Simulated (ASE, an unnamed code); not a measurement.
**Random wurtzite alloy of AlN and GaN (72 atoms), the geometry as built**

Wurtzite AlN, 3 x 3 x 2 conventional cells, 18 of 36 Al sites given to Ga at random (x = 0.500), lattice by Vegard's rule (a = 3.151 Å, c = 5.083 Å); not relaxed, displaced by a Gaussian of 0.02 Å.

This is the geometry as built. Method: Kohn-Sham DFT, PBEsol, PAW (set soft_2), plane waves (unnamed code); cutoff 420 eV, Γ point, fermi-dirac smearing of 0.05 eV.

Cell vectors (Å):

```
9.451 0.000 0.000
-4.726 8.185 0.000
0.000 0.000 10.167
```

Positions (Å):

```
1 Ga 0.007 0.017 0.011
2 N -0.015 1.842 0.616
3 Al 0.000 1.818 2.523
4 N 9.413 0.013 3.143
5 Ga 0.006 0.013 5.075
6 N -0.026 1.837 5.700
7 Al -0.013 1.833 7.597
8 N 0.006 0.039 8.228
9 Al 7.856 2.753 0.005
10 N -1.620 4.521 0.614
11 Al -1.593 4.540 2.526
12 N 7.859 2.739 3.162
13 Ga -1.580 2.765 5.047
14 N -1.579 4.541 5.707
15 Al -1.600 4.519 7.624
16 N 7.864 2.742 8.230
17 Ga 6.274 5.443 10.140
18 N -3.147 7.265 0.595
19 Al -3.170 7.279 2.580
20 N 6.280 5.440 3.147
21 Ga 6.257 5.434 5.110
22 N -3.146 7.274 5.718
23 Ga -3.124 7.286 7.616
24 N -3.151 5.487 8.209
25 Al 3.182 0.009 0.006
26 N 3.174 1.823 0.606
27 Al 3.149 1.859 2.523
28 N -1.595 8.176 3.173
29 Ga -1.563 8.169 5.104
30 N 3.168 1.795 5.677
31 Al 3.160 1.817 7.615
32 N 3.136 0.000 8.259
33 Al 1.611 2.722 10.161
34 N 1.574 4.569 0.626
35 Al 1.586 4.521 2.532
36 N 1.569 2.757 3.184
37 Ga 1.594 2.747 5.105
38 N 1.595 4.602 5.692
39 Al 1.615 4.580 7.644
40 N 1.586 2.748 8.207
41 Ga -0.035 5.455 10.155
42 N -0.001 7.275 0.662
43 Al -0.013 7.253 2.542
44 N -0.014 5.456 3.149
45 Al -0.004 5.448 5.086
46 N -0.030 7.270 5.712
47 Ga 0.007 7.298 7.613
48 N 0.020 5.482 8.230
49 Ga 6.320 0.028 0.018
50 N 6.315 1.843 0.580
51 Ga 6.315 1.821 2.525
52 N 1.600 8.170 3.173
53 Ga 6.294 0.031 5.110
54 N 6.260 1.848 5.722
55 Ga 6.353 1.805 7.661
56 N 6.302 0.029 8.240
57 Al 4.718 2.726 10.149
58 N 4.716 4.549 0.636
59 Al 4.708 4.530 2.533
60 N 4.739 2.722 3.141
61 Ga 4.714 2.723 5.051
62 N 4.730 4.569 5.704
63 Al 4.708 4.542 7.614
64 N 4.716 2.714 8.253
65 Ga 3.141 5.455 0.016
66 N 3.153 7.335 0.610
67 Ga 3.148 7.256 2.536
68 N 3.169 5.448 3.152
69 Al 3.179 5.410 5.113
70 N 3.176 7.269 5.658
71 Ga 3.141 7.282 7.612
72 N 3.132 5.449 8.238
```

**Question.** What force acts on each atom, and what charge does it carry?

Columns: atom, q, fx, fy, fz (forces in eV/Å, q the Löwdin charge in e).

```
1 0.75 0.296 -0.004 -0.470
2 -0.94 0.439 0.987 0.106
3 1.09 -0.173 0.151 0.482
4 -0.87 1.329 0.462 -0.464
5 0.76 0.010 0.024 -0.009
6 -0.81 0.430 0.089 0.510
7 1.10 0.265 0.084 0.480
8 -0.81 -0.202 0.337 -0.214
9 1.11 0.476 -0.424 -0.237
10 -0.88 0.420 -0.243 0.366
11 1.09 -0.019 0.355 0.434
12 -0.87 1.009 0.292 -1.181
13 0.76 -0.368 -0.600 0.596
14 -0.88 0.600 0.717 0.486
15 1.10 0.432 0.801 -0.013
16 -0.94 1.246 0.443 0.709
17 0.75 0.066 0.478 0.110
18 -0.86 0.750 0.581 0.942
19 1.08 0.046 -0.234 -0.510
20 -0.94 0.021 0.120 -0.532
21 0.76 1.118 0.624 -0.704
22 -0.74 -0.166 -0.020 -0.540
23 0.76 -0.666 0.246 0.318
24 -0.87 -0.258 -1.575 -0.367
25 1.10 -0.532 -0.445 0.198
26 -1.01 -0.268 0.054 0.062
27 1.08 -0.047 -0.861 0.623
28 -0.93 0.160 0.443 -1.182
29 0.76 -0.451 0.011 -0.575
30 -0.80 -0.352 0.508 1.201
31 1.09 -0.086 -0.089 0.140
32 -0.87 0.647 1.089 0.435
33 1.07 -0.657 0.267 -0.174
34 -0.87 -0.228 -1.285 0.270
35 1.08 -0.273 0.913 0.473
36 -0.94 0.109 -0.579 -1.375
37 0.75 -0.362 -0.068 0.140
38 -0.94 -0.189 -0.026 0.546
39 1.09 -0.989 -0.422 -0.286
40 -1.00 -0.036 -0.098 0.238
41 0.74 0.238 0.143 0.163
42 -0.88 -0.404 0.448 -0.282
43 1.09 0.174 0.371 0.640
44 -1.00 0.106 -0.383 0.015
45 1.11 -0.066 0.238 -0.071
46 -0.81 0.811 -0.876 -0.488
47 0.76 -0.248 -0.098 0.372
48 -0.86 -0.356 -1.140 -0.511
49 0.76 -0.562 -0.387 -0.245
50 -0.88 -0.414 0.769 -0.168
51 0.75 -0.094 -0.494 0.028
52 -0.80 -1.304 -0.006 -0.470
53 0.76 0.144 -0.408 -0.366
54 -0.73 0.728 -0.108 -0.129
55 0.76 -1.131 0.610 -0.681
56 -0.74 0.084 -0.729 0.260
57 1.09 0.258 0.257 0.225
58 -0.87 -0.165 -1.000 0.012
59 1.09 0.394 0.402 0.275
60 -0.87 -0.919 0.384 -0.733
61 0.76 0.183 0.141 0.363
62 -0.89 -1.163 -0.680 0.783
63 1.10 0.356 -0.006 0.486
64 -0.94 -0.378 0.654 -0.060
65 0.75 0.163 0.633 -0.104
66 -0.74 0.048 -1.040 0.005
67 0.76 -0.090 0.086 0.150
68 -0.93 -0.281 -1.164 0.396
69 1.11 -0.415 1.232 -0.783
70 -0.80 -0.479 -0.801 0.349
71 0.75 0.499 0.106 -0.114
72 -0.88 0.736 -0.261 -0.348
```

Only the Γ point is sampled, in a cell whose shortest periodic width is 8 Å. The Löwdin charges lack the electrons that the projection spills, 0.026 e an atom on average.

The r.m.s. force component is 0.541 eV/Å; the longest force, 1.64 eV/Å, acts on N24.

Run time: 5.4 s on 8 threads of Arm Neoverse V2, shared host (unnamed code, SCF and DOS, PBEsol, AlGaN2, 72 atoms, k-mesh 1×1×1, cutoff 420 eV).

[Logs are printed without paths, hosts, clocks, repeated set-up lines and the standing remarks that a program may print on its own settings, such as how far it seeks lower states.]

[Hosts, paths, dates, database ids (printed as entryN), source tags and the programs' standing remarks are cut or masked in the printed files.]
